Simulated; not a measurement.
**H_i (antibonding, by N) (+1) in a 54-atom cell of GaN (F-43m)**

Wanted: the geometry of H_i (antibonding, by N) at charge +1 in GaN (F-43m), and the states that it brings. We take a cell of 54 host atoms with 1 H put in.

Main program and level: unnamed code; plane-wave PAW DFT, r2SCAN; relaxation and single points of a defect supercell at fixed charge in a uniform background.

## 1. Starting point

The cell holds 55 atoms: 27 Ga, 27 N and 1 H. Cell: a = 9.256 Å, b = 9.256 Å, c = 9.256 Å, α = 60.0°, β = 60.0°, γ = 60.0°. It derives from GaN (space group F-43m). Nearest the centre at fractional (0.461, 0.461, 0.285): H55 at 0.00 Å, N28 at 1.00 Å, Ga27 at 1.82 Å, Ga33 at 1.82 Å, Ga45 at 1.82 Å, N26 at 2.34 Å, N44 at 2.34 Å, N32 at 2.34 Å. The cell carries charge +1.

Structure file:

```xyz
55
Lattice="0.0000 6.5449 6.5449 6.5449 0.0000 6.5449 6.5449 6.5449 0.0000" Properties=species:S:1:pos:R:3 pbc="T T T"
Ga    0.0000    0.0000    0.0000
N     1.0908    1.0908    1.0908
Ga    2.1816    2.1816    0.0000
N     3.2724    3.2724    1.0908
Ga    4.3632    4.3632    0.0000
N     5.4541    5.4541    1.0908
Ga    2.1816    0.0000    2.1816
N     3.2724    1.0908    3.2724
Ga    4.3632    2.1816    2.1816
N     5.4541    3.2724    3.2724
Ga    6.5449    4.3632    2.1816
N     7.6357    5.4541    3.2724
Ga    4.3632    0.0000    4.3632
N     5.4541    1.0908    5.4541
Ga    6.5449    2.1816    4.3632
N     7.6357    3.2724    5.4541
Ga    8.7265    4.3632    4.3632
N     9.8173    5.4541    5.4541
Ga    0.0000    2.1816    2.1816
N     1.0908    3.2724    3.2724
Ga    2.1816    4.3632    2.1816
N     3.2724    5.4541    3.2724
Ga    4.3632    6.5449    2.1816
N     5.4541    7.6357    3.2724
Ga    2.1816    2.1816    4.3632
N     3.2724    3.2724    5.4541
Ga    4.3632    4.3632    4.3632
N     5.4541    5.4541    5.4541
Ga    6.5449    6.5449    4.3632
N     7.6357    7.6357    5.4541
Ga    4.3632    2.1816    6.5449
N     5.4541    3.2724    7.6357
Ga    6.5449    4.3632    6.5449
N     7.6357    5.4541    7.6357
Ga    8.7265    6.5449    6.5449
N     9.8173    7.6357    7.6357
Ga    0.0000    4.3632    4.3632
N     1.0908    5.4541    5.4541
Ga    2.1816    6.5449    4.3632
N     3.2724    7.6357    5.4541
Ga    4.3632    8.7265    4.3632
N     5.4541    9.8173    5.4541
Ga    2.1816    4.3632    6.5449
N     3.2724    5.4541    7.6357
Ga    4.3632    6.5449    6.5449
N     5.4541    7.6357    7.6357
Ga    6.5449    8.7265    6.5449
N     7.6357    9.8173    7.6357
Ga    4.3632    4.3632    8.7265
N     5.4541    5.4541    9.8173
Ga    6.5449    6.5449    8.7265
N     7.6357    7.6357    9.8173
Ga    8.7265    8.7265    8.7265
N     9.8173    9.8173    9.8173
H     4.8775    4.8775    6.0307
```

Known beforehand: the electronic dielectric constant, 6.00, and the static one, 10.56, computed on the host (DFPT, PBEsol, on the r2SCAN cell), and a cell off the functional's own equilibrium shifts the ionic part.

The relaxed host is scaled by −3.0 % along all axes; the dielectric constants are those of the unstrained host.

The cell's shortest repeat is 9.3 Å.

## 2. Relaxing the atoms, r2SCAN

Each atom starts 0.05 Å or so off its site in a random direction: a symmetric start keeps its symmetry, and would miss off-centre moves and Jahn–Teller distortions. Forces are taken on a 2×2×2 shifted mesh. The cell holds 1 electron fewer than the neutral one, with a uniform background that keeps it neutral on the whole.

qp1.relax/input.yaml reads:

```yaml
crystal:
  lattice:
    - [0.0, 6.5448721, 6.5448721]
    - [6.5448721, 0.0, 6.5448721]
    - [6.5448721, 6.5448721, 0.0]
  atoms:
    - { symbol: Ga, position: [0.0, 0.0, 0.0] }
    - { symbol: "N", position: [0.08333333, 0.08333333, 0.08333333] }
    - { symbol: Ga, position: [0.0, 0.0, 0.33333333] }
    - { symbol: "N", position: [0.08333333, 0.08333333, 0.41666667] }
    - { symbol: Ga, position: [0.0, 0.0, 0.66666667] }
    - { symbol: "N", position: [0.08333333, 0.08333333, 0.75] }
    - { symbol: Ga, position: [0.0, 0.33333333, 0.0] }
    - { symbol: "N", position: [0.08333333, 0.41666667, 0.08333333] }
    - { symbol: Ga, position: [0.0, 0.33333333, 0.33333333] }
    - { symbol: "N", position: [0.08333333, 0.41666667, 0.41666667] }
    - { symbol: Ga, position: [0.0, 0.33333333, 0.66666667] }
    - { symbol: "N", position: [0.08333333, 0.41666667, 0.75] }
    - { symbol: Ga, position: [0.0, 0.66666667, 0.0] }
    - { symbol: "N", position: [0.08333333, 0.75, 0.08333333] }
    - { symbol: Ga, position: [0.0, 0.66666667, 0.33333333] }
    - { symbol: "N", position: [0.08333333, 0.75, 0.41666667] }
    - { symbol: Ga, position: [0.0, 0.66666667, 0.66666667] }
    - { symbol: "N", position: [0.08333333, 0.75, 0.75] }
    - { symbol: Ga, position: [0.33333333, 0.0, 0.0] }
    - { symbol: "N", position: [0.41666667, 0.08333333, 0.08333333] }
    - { symbol: Ga, position: [0.33333333, 0.0, 0.33333333] }
    - { symbol: "N", position: [0.41666667, 0.08333333, 0.41666667] }
    - { symbol: Ga, position: [0.33333333, 0.0, 0.66666667] }
    - { symbol: "N", position: [0.41666667, 0.08333333, 0.75] }
    - { symbol: Ga, position: [0.33333333, 0.33333333, 0.0] }
    - { symbol: "N", position: [0.41666667, 0.41666667, 0.08333333] }
    - { symbol: Ga, position: [0.33333333, 0.33333333, 0.33333333] }
    - { symbol: "N", position: [0.41666667, 0.41666667, 0.41666667] }
    - { symbol: Ga, position: [0.33333333, 0.33333333, 0.66666667] }
    - { symbol: "N", position: [0.41666667, 0.41666667, 0.75] }
    - { symbol: Ga, position: [0.33333333, 0.66666667, 0.0] }
    - { symbol: "N", position: [0.41666667, 0.75, 0.08333333] }
    - { symbol: Ga, position: [0.33333333, 0.66666667, 0.33333333] }
    - { symbol: "N", position: [0.41666667, 0.75, 0.41666667] }
    - { symbol: Ga, position: [0.33333333, 0.66666667, 0.66666667] }
    - { symbol: "N", position: [0.41666667, 0.75, 0.75] }
    - { symbol: Ga, position: [0.66666667, 0.0, 0.0] }
    - { symbol: "N", position: [0.75, 0.08333333, 0.08333333] }
    - { symbol: Ga, position: [0.66666667, 0.0, 0.33333333] }
    - { symbol: "N", position: [0.75, 0.08333333, 0.41666667] }
    - { symbol: Ga, position: [0.66666667, 0.0, 0.66666667] }
    - { symbol: "N", position: [0.75, 0.08333333, 0.75] }
    - { symbol: Ga, position: [0.66666667, 0.33333333, 0.0] }
    - { symbol: "N", position: [0.75, 0.41666667, 0.08333333] }
    - { symbol: Ga, position: [0.66666667, 0.33333333, 0.33333333] }
    - { symbol: "N", position: [0.75, 0.41666667, 0.41666667] }
    - { symbol: Ga, position: [0.66666667, 0.33333333, 0.66666667] }
    - { symbol: "N", position: [0.75, 0.41666667, 0.75] }
    - { symbol: Ga, position: [0.66666667, 0.66666667, 0.0] }
    - { symbol: "N", position: [0.75, 0.75, 0.08333333] }
    - { symbol: Ga, position: [0.66666667, 0.66666667, 0.33333333] }
    - { symbol: "N", position: [0.75, 0.75, 0.41666667] }
    - { symbol: Ga, position: [0.66666667, 0.66666667, 0.66666667] }
    - { symbol: "N", position: [0.75, 0.75, 0.75] }
    - { symbol: H, position: [0.460716, 0.460716, 0.284518] }
  host:
    repeats: [3, 3, 3]
    atoms:
      - { symbol: Ga, position: [0.0, 0.0, 0.0] }
      - { symbol: "N", position: [0.25, 0.25, 0.25] }
total_charge: 1
basis:
  ecutwfc: 500
  xc_grid: 2
hamiltonian:
  xc: r2scan
  pseudopotentials: { kind: paw, paw: { folder: soft_1 } }
kpoints:
  mp_grid: { grid: [2, 2, 2], shift: [0.5, 0.5, 0.5] }
scf:
  occupations: { method: fixed }
  max_iter: 80
output:
  forces: true
  charged_corrections:
    epsilon: 6.0
    static_epsilon: 10.56
    defect_position: [0.460716, 0.460716, 0.284518]
relax:
  f_tol: 0.02
  max_steps: 80
  random_displacement: { amplitude: 0.05, seed: 9585 }
checkpoint:
  write: "../qp1.relax.run"
  compress: false
  write_wavefunctions: true
  write_every: 100000
```

Command:

```console
$ dft run input.yaml --threads 4 --pin off --max-ram 7536MiB --backend cpu --events-out ev --progress --plain --runs-dir out
```

Numbers of over 12 decimals in the logs are rounded to 6 here.

Output:

```text
[... repeated set-up lines and file paths are left out, and long positions are rounded to six places ...]
Engine: dft, x86_64-unknown-linux-gnu
Pseudopotentials: kind: paw
Pseudopotential: Ga, paw, valence charge 13, recommended cutoff 500 eV (meta_gga), soft_1/Ga.paw
Pseudopotential: N, paw, valence charge 5, recommended cutoff 500 eV (meta_gga), soft_1/N.paw
Pseudopotential: H, paw, valence charge 1, recommended cutoff 500 eV (meta_gga), soft_1/H.paw
Functional definition: r2SCAN
  parameter k0 = 0.174
  parameter k1 = 0.065
  parameter a1 = 4.9479
  exchange = r2scan_x(k0 = k0, k1 = k1, a1 = a1)
  correlation = r2scan_c
Crystal: 55 atoms, lattice volume = 560.704 Å³
Basis set: ecut = 500 eV, 14211 PW (Γ), exchange–correlation on 144×144×144 points (8 copies of the dense FFT grid, shifted against one another)
Bands: 298, of which v1, the nominal top of the filled ones, is band 243 counted from 1 (242 counted from 0)
Symmetry: 1 space group operations
k-points: 4 of 8 (time reversal used)
Non-local potential: Ga, projectors of the file, l = 0: 2, l = 1: 2, l = 2: 3, l = 3: 1
Non-local potential: N, projectors of the file, l = 0: 2, l = 1: 2, l = 2: 1
Non-local potential: H, projectors of the file, l = 0: 2, l = 1: 1
PAW form: soft (Blöchl's): semilocal exchange-correlation on the pseudo side does not see the compensation charge
PAW frozen core: Ga, regenerated for the run's functional (the file was generated under x = pbe(κ = 0.804, μ = 0.219515), c = pbe(β = 0.066725))
PAW frozen core: N, regenerated for the run's functional (the file was generated under x = pbe(κ = 0.804, μ = 0.219515), c = pbe(β = 0.066725))
PAW one-centre angular grid: Ga, 590 points (default); XC on 160 Gauss nodes
PAW one-centre angular grid: N, 302 points (default); XC on 160 Gauss nodes
PAW one-centre angular grid: H, 302 points (default); XC on 160 Gauss nodes
Initial density: superposition of atomic densities (chi_scale 0.1, normalization cell, long waves kept (reshape's long-wave potential 0.04 eV rms))
Initial wavefunctions: pseudopotential atomic-orbital guess
Functional: x = r2scan, c = r2scan; τ floored in thin density (d = 2e-4 eV/Å³)
SCF iter   1: F=—  HF=-112800.478977 eV  |F-HF|=—  |Δ(HF+E_count)|=         —  Δρ=1.35e-1  dr2=8.13e1  dr2_τ=9.90e0  ethr=3.10e-3  ⟨swp⟩=4.8  Hψ=3217  notcnv=0  defer=206
preconditioner: auto → Resta (q_TF=auto, 2.664 Å⁻¹)  ε∞=4.4  [insulator: Δε(μ)=3.904 eV  Ē_g=18.725 eV  n_scr=168 (ndim 8)  ℏωp=34.6 eV  f_vac=0.000  ε∞_Penn≈4.4]
SCF iter   2: F=—  HF=-112781.925433 eV  |F-HF|=—  |Δ(HF+E_count)|=    1.86e1  Δρ=5.72e-2  dr2=1.11e1  dr2_τ=1.10e0  ethr=3.10e-3  ⟨swp⟩=3.0  Hψ=2302  notcnv=0  defer=211
SCF iter   3: F=—  HF=-112782.803871 eV  |F-HF|=—  |Δ(HF+E_count)|=   8.78e-1  Δρ=1.96e-2  dr2=1.60e0  dr2_τ=9.50e-2  ethr=2.29e-3  ⟨swp⟩=2.0  Hψ=1306  notcnv=0  defer=210
SCF iter   4: F=—  HF=-112782.741208 eV  |F-HF|=—  |Δ(HF+E_count)|=   6.27e-2  Δρ=4.64e-3  dr2=6.43e-2  dr2_τ=4.35e-3  ethr=3.28e-4  ⟨swp⟩=3.0  Hψ=1977  notcnv=0  defer=212
SCF iter   5: F=—  HF=-112782.781885 eV  |F-HF|=—  |Δ(HF+E_count)|=   4.07e-2  Δρ=1.94e-3  dr2=1.92e-2  dr2_τ=2.99e-3  ethr=1.32e-5  ⟨swp⟩=3.0  Hψ=2460  notcnv=0  defer=212
SCF iter   6: F=—  HF=-112782.772900 eV  |F-HF|=—  |Δ(HF+E_count)|=   8.98e-3  Δρ=4.81e-4  dr2=1.24e-3  dr2_τ=1.00e-4  ethr=3.94e-6  ⟨swp⟩=3.0  Hψ=2299  notcnv=0  defer=212
SCF iter   7: F=—  HF=-112782.772769 eV  |F-HF|=—  |Δ(HF+E_count)|=   1.31e-4  Δρ=1.42e-4  dr2=6.78e-5  dr2_τ=1.17e-5  ethr=2.56e-7  ⟨swp⟩=2.0  Hψ=2048  notcnv=0  defer=212
SCF iter   8: F=—  HF=-112782.772874 eV  |F-HF|=—  |Δ(HF+E_count)|=   1.05e-4  Δρ=5.27e-5  dr2=1.10e-5  dr2_τ=7.11e-7  ethr=2.06e-9  ⟨swp⟩=5.0  Hψ=4498  notcnv=0
SCF iter   9: F=-112782.772884 eV  HF=-112782.772885 eV  |F-HF|=9.53e-7  |Δ(HF+E_count)|=   1.10e-5  Δρ=2.06e-5  dr2=2.12e-6  dr2_τ=2.73e-7  ethr=2.06e-9  ⟨swp⟩=4.0  Hψ=3169  notcnv=0
SCF 1 converged in 9 iterations: F = -112782.772884 eV  dr2 = 2.12e-6
  greatest PAW one-centre occupation: 0.995 electrons in one spin orbital (limit 2), on the Ga atom at site 26 (counted from 0), in its partial waves of l = 2
relax step   1: F+E_penalty+E_count = -112782.77288400 eV  Δ(F+E_penalty+E_count) = +0.000e0 eV  max|allowed force component| = 4.472e0 eV/Å  Δτ_max = 0.0000 Å  (9 SCF iters, dr2 threshold 1.00e-5 eV, accepted)
[... the SCF cycles and remarks between the steps are left out from here to the last step ...]
relax step   2: F+E_penalty+E_count = -112784.81946408 eV  Δ(F+E_penalty+E_count) = -2.047e0 eV  max|allowed force component| = 1.893e0 eV/Å  Δτ_max = 0.1041 Å  (6 SCF iters, dr2 threshold 1.00e-4 eV, accepted)
relax step   3: F+E_penalty+E_count = -112785.33855618 eV  Δ(F+E_penalty+E_count) = -5.191e-1 eV  max|allowed force component| = 1.836e-1 eV/Å  Δτ_max = 0.0911 Å  (6 SCF iters, dr2 threshold 1.00e-4 eV, accepted)
relax step   4: F+E_penalty+E_count = -112785.35231763 eV  Δ(F+E_penalty+E_count) = -1.376e-2 eV  max|allowed force component| = 8.618e-2 eV/Å  Δτ_max = 0.0114 Å  (6 SCF iters, dr2 threshold 2.11e-6 eV, accepted)
relax step   5: F+E_penalty+E_count = -112785.35483507 eV  Δ(F+E_penalty+E_count) = -2.517e-3 eV  max|allowed force component| = 1.727e-2 eV/Å  Δτ_max = 0.0147 Å  (6 SCF iters, dr2 threshold 4.64e-7 eV, accepted)
iter 1 solved again at ethr=2.00e-11 eV; its pass at ethr=3.10e-3 eV (dr2=9.74e-8 eV) is discarded
SCF iter   1: F=—  HF=-112785.354835 eV  |F-HF|=—  |Δ(HF+E_count)|=         —  Δρ=4.67e-6  dr2=9.72e-8  dr2_τ=4.35e-9  ethr=2.00e-11  ⟨swp⟩=1.0  Hψ=2996  notcnv=0  defer=199
SCF iter   2: F=-112785.354835 eV  HF=-112785.354835 eV  |F-HF|=2.02e-8  |Δ(HF+E_count)|=   1.95e-8  Δρ=2.61e-6  dr2=3.25e-8  dr2_τ=8.61e-10  ethr=2.00e-11  ⟨swp⟩=4.0  Hψ=3829  notcnv=0
SCF 6 converged in 2 iterations: F = -112785.354835 eV  dr2 = 3.25e-8
relax step   6: F+E_penalty+E_count = -112785.35483512 eV  Δ(F+E_penalty+E_count) = -4.860e-8 eV  max|allowed force component| = 1.727e-2 eV/Å  Δτ_max = 0.0000 Å  (2 SCF iters, accepted)
NSCF: frozen V_eff on 4 k-points
the band table was solved once a step of the walk had ended and its energy, with any forces and stress, was formed, with the checks that follow a solve (4622 applications of the Hamiltonian). They found nothing against the state; [...]
iter 1 solved again at ethr=6.68e-12 eV; its pass at ethr=3.10e-3 eV (dr2=3.25e-8 eV) is discarded
SCF iter   1: F=—  HF=-112785.354835 eV  |F-HF|=—  |Δ(HF+E_count)|=         —  Δρ=2.61e-6  dr2=3.25e-8  dr2_τ=8.61e-10  ethr=6.68e-12  ⟨swp⟩=1.0  Hψ=3312  notcnv=0
SCF iter   2: F=-112785.354835 eV  HF=-112785.354835 eV  |F-HF|=8.89e-9  |Δ(HF+E_count)|=   1.65e-8  Δρ=1.77e-6  dr2=1.43e-8  dr2_τ=2.73e-10  ethr=6.68e-12  ⟨swp⟩=3.0  Hψ=3141  notcnv=0
SCF 7 converged in 2 iterations: F = -112785.354835 eV  dr2 = 1.43e-8
NSCF: frozen V_eff on 4 k-points
the band table was solved once a step of the walk had ended and its energy, with any forces and stress, was formed, with the checks that follow a solve (3557 applications of the Hamiltonian). They found nothing against the state; [...]
SCF converged after 2 iterations
Free energy (F): -112785.354835 eV
Harris-Foulkes:  -112785.354835 eV  (|F-HF|=8.89e-9)
Internal energy: -112785.354835 eV  (E = F + TS)
E sigma→0 (E₀):  -112785.354835 eV
Fermi energy:    10.854029 eV
--- Per-component energies (eV) ---
  E_band       = 219.197088
  E_kinetic    = 6608.484840
  E_local      = -36171.498987  (includes V_loc(G=0)·N_el)
  E_nonlocal   = -1426.003678
  E_hartree    = 23523.159543
  E_xc         = -3168.041458
  E_vxc        = -3835.866019  (∫ρ·V_xc dr)
  E_paw        = -57824.026628  (= ΣΔE_a)
  E_vpaw       = -12210.240807  (= ΣTr[D̂ρ^β])
  E_aug_tail   = 0.000787  (compensation charges beyond the density's cutoff)
  E_vtau       = 208.001862  (kinetic-family band-sum trace: ∫τ·v_τ [+ j·A + Jᵃ·Aᵃ] dr)
  E_ewald      = -44308.998240
  E_core_change = -18.431014  (= ΣΔE_core)
  E_smearing   = -0.000000  (= −TS)
  E_closure    = 0.000000  (closes the sum)
  E_deformation_potential = 19.872705  (in the stress; not in F)
  Σ components = -112785.354835   (vs F -112785.354835, Δ=0.00e0)
--- Forces (eV/Å), atoms counted from 1 ---
  atom   1  Ga     0.00043528     0.00038292    -0.00105306
  atom   2  N     -0.00081420    -0.00045476     0.00042478
  [... 23 atoms left out ...]
  atom  26  N      0.00218965     0.00200306    -0.00014287
  atom  27  Ga    -0.00049678     0.00032080     0.00735910
  atom  28  N     -0.01727207    -0.01673359     0.01298365
  [... 2 atoms left out ...]
  atom  31  Ga     0.00144047     0.00475703    -0.00047498
  atom  32  N      0.00203947     0.00063652    -0.00052622
  atom  33  Ga    -0.00763765     0.00049986    -0.00010579
  [... 9 atoms left out ...]
  atom  43  Ga     0.00506926     0.00088478    -0.00017649
  atom  44  N      0.00017019     0.00182863    -0.00048735
  atom  45  Ga    -0.00009677    -0.00725584    -0.00043914
  [... 9 atoms left out ...]
  atom  55  H      0.00804151     0.00674989    -0.01105153
  max |Σ_I F_I| component: 2.49e-4 eV/Å
--- Charged-cell corrections in eV (Makov–Payne, q = +1.000 e, ε = 10.560) ---
  F (periodic)     = -112785.354835  (uncorrected; the corrections below are reported, never added to it)
  E_corr1          = +0.238810  (monopole, q²α_M/2εL)
  F Makov-Payne    = -112785.116025  (F + E_corr1; no measured alignment; for a localised charge, not one spread in a band: unchecked)
  no potential alignment in this run, which stands beside a crystal: run the host's input off dft write-host-input, and read the two finished runs by dft place-levels (neither reads a slab, a wire or a sheet, whose cell leaves a vacuum)
--- Band table (eV) ---
  k-point 0: bands = ["-7.4307", "-6.4659", "-5.9807", "-5.7912", [... 290 left out ...] "20.8630", "21.0360", "21.6846", "22.1564"]
  k-point 1: bands = ["-7.4157", "-6.2981", "-6.1247", "-5.9460", [... 290 left out ...] "20.7893", "21.0102", "21.3188", "21.5133"]
  [... further k-points left out ...]
--- Relaxed structure (6 steps of the walk, 6 accepted, 0 SCFs on fresh bases) ---
  F+E_penalty+E_count = -112785.35483512 eV   max|allowed force component| = 1.727e-2 eV/Å
  atoms:
    - { symbol: Ga, position: [-0.000658, -0.000321, -8.131476519447742e-5] }
    - { symbol: N, position: [0.083804, 0.084161, 0.081189] }
    [... 23 atoms left out ...]
    - { symbol: N, position: [0.415375, 0.415710, 0.085001] }
    - { symbol: Ga, position: [0.323449, 0.323814, 0.334409] }
    - { symbol: N, position: [0.422716, 0.423090, 0.397504] }
    [... 2 atoms left out ...]
    - { symbol: Ga, position: [0.330871, 0.667003, 0.001456] }
    - { symbol: N, position: [0.415358, 0.750284, 0.084984] }
    - { symbol: Ga, position: [0.323418, 0.684766, 0.334386] }
    [... 9 atoms left out ...]
    - { symbol: Ga, position: [0.666669, 0.331198, 0.001477] }
    - { symbol: N, position: [0.749927, 0.415701, 0.085017] }
    - { symbol: Ga, position: [0.684421, 0.323765, 0.334422] }
    [... 9 atoms left out ...]
    - { symbol: H, position: [0.468318, 0.468525, 0.261102] }
```

Run time: 2.7 min. Hardware: 4 threads of Intel Xeon Platinum 8488C (Sapphire Rapids), shared host; peak memory 4.9 GiB.

The steps of the relaxation:

```csv
step,energy less that of the first step (eV),largest force component (eV/Å)
1,0.0000,4.4725
2,-2.0466,1.8925
3,-2.5657,0.1836
4,-2.5794,0.0862
5,-2.5820,0.0173
6,-2.5820,0.0173
```

The atoms that moved most (Å, from the sites as typed, ahead of the random displacement, the mean shift of all atoms taken out):

```csv
atom,dx,dy,dz,length
H55,-0.099,-0.098,0.100,0.172
Ga45,-0.053,0.128,0.053,0.148
Ga33,0.128,-0.053,0.053,0.148
Ga27,-0.052,-0.053,-0.128,0.148
N28,-0.081,-0.081,0.081,0.140
N12,-0.025,-0.014,0.025,0.038
N24,-0.014,-0.025,0.025,0.038
N30,-0.025,-0.025,0.014,0.038
```

The largest force component ends at 0.0173 eV/Å, within the tolerance of 0.02 eV/Å. The energy fell by 2.58 eV, counted from the randomly displaced start.

Neighbours of H55 at the end:

```csv
atom,distance (Å)
N28,1.031
Ga45,2.006
Ga33,2.007
Ga27,2.007
N44,2.228
N32,2.229
N26,2.230
Ga49,2.658
Ga43,2.659
Ga31,2.660
```

(Part 1 of 2 ends here.)

[Logs are printed without paths, hosts, clocks, repeated set-up lines and the standing remarks that a program may print on its own settings, such as how far it seeks lower states.]

[Hosts, paths, dates, database ids (printed as entryN), source tags and the programs' standing remarks are cut or masked in the printed files.]

[A defect's name tells the site on which it was built; relaxed atoms can leave that site.]

[For some hosts the program warned that the k-mesh of the response run may be too coarse for force constants and the static dielectric constant; such warnings are not shown here.]
